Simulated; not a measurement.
Computed results, one entry a study.

## Ga5BiPd, from a guessed structure to a relaxed one

It takes space group P4/mmm (No. 123, tetragonal). Conventional cell: a = 4.303 Å, b = 4.303 Å, c = 7.985 Å, α = 90.00°, β = 90.00°, γ = 90.00°. Bi has 12 Ga at 3.04 to 3.26 Å nearest. Nearest to Pd lie 8 Ga at 2.65 Å. Ga has 2 Pd at 2.65 Å and 7 Ga at 3.04 to 3.26 Å and 2 Bi at 3.26 Å nearest. Ga has 4 Bi at 3.04 Å nearest. Farther neighbours are not listed.

```yaml
method: DFT, PBE, plane-wave PAW, files of the set soft_1, scalar-relativistic, no spin, cell and ions relaxed at zero pressure; PAW set soft_1 (and 1 further level or step)
program: unnamed code
settings_of_one_run: cutoff 420 eV, 6×6×4 k-mesh, Fermi-Dirac occupations, smearing width 0.05 eV, PAW set soft 1
cost: 2 runs, 1.8 min in all on 4 threads of Arm Neoverse N1, shared host (the runs of this entry)
notes: Bands cross the Fermi level, so it is a metal or semimetal at this level. Spin-orbit coupling is left out, which can matter for elements this heavy. The runs have no spin, and magnetism wasn’t tested.
space_group_relaxed: P4/mmm
conventional_cell: a = 4.303, b = 4.303, c = 7.985 Å; α = 90.0°, β = 90.0°, γ = 90.0°
volume_per_atom: 21.12 Å³ (guess 17.96)
```

Ga5BiPd relaxes to P4/mmm with a = 4.303, b = 4.303 and c = 7.985 Å. The guessed volume was 15 % too small.

[Logs are printed without paths, hosts, clocks, repeated set-up lines and the standing remarks that a program may print on its own settings, such as how far it seeks lower states.]

[Hosts, paths, dates, database ids (printed as entryN), source tags and the programs' standing remarks are cut or masked in the printed files.]
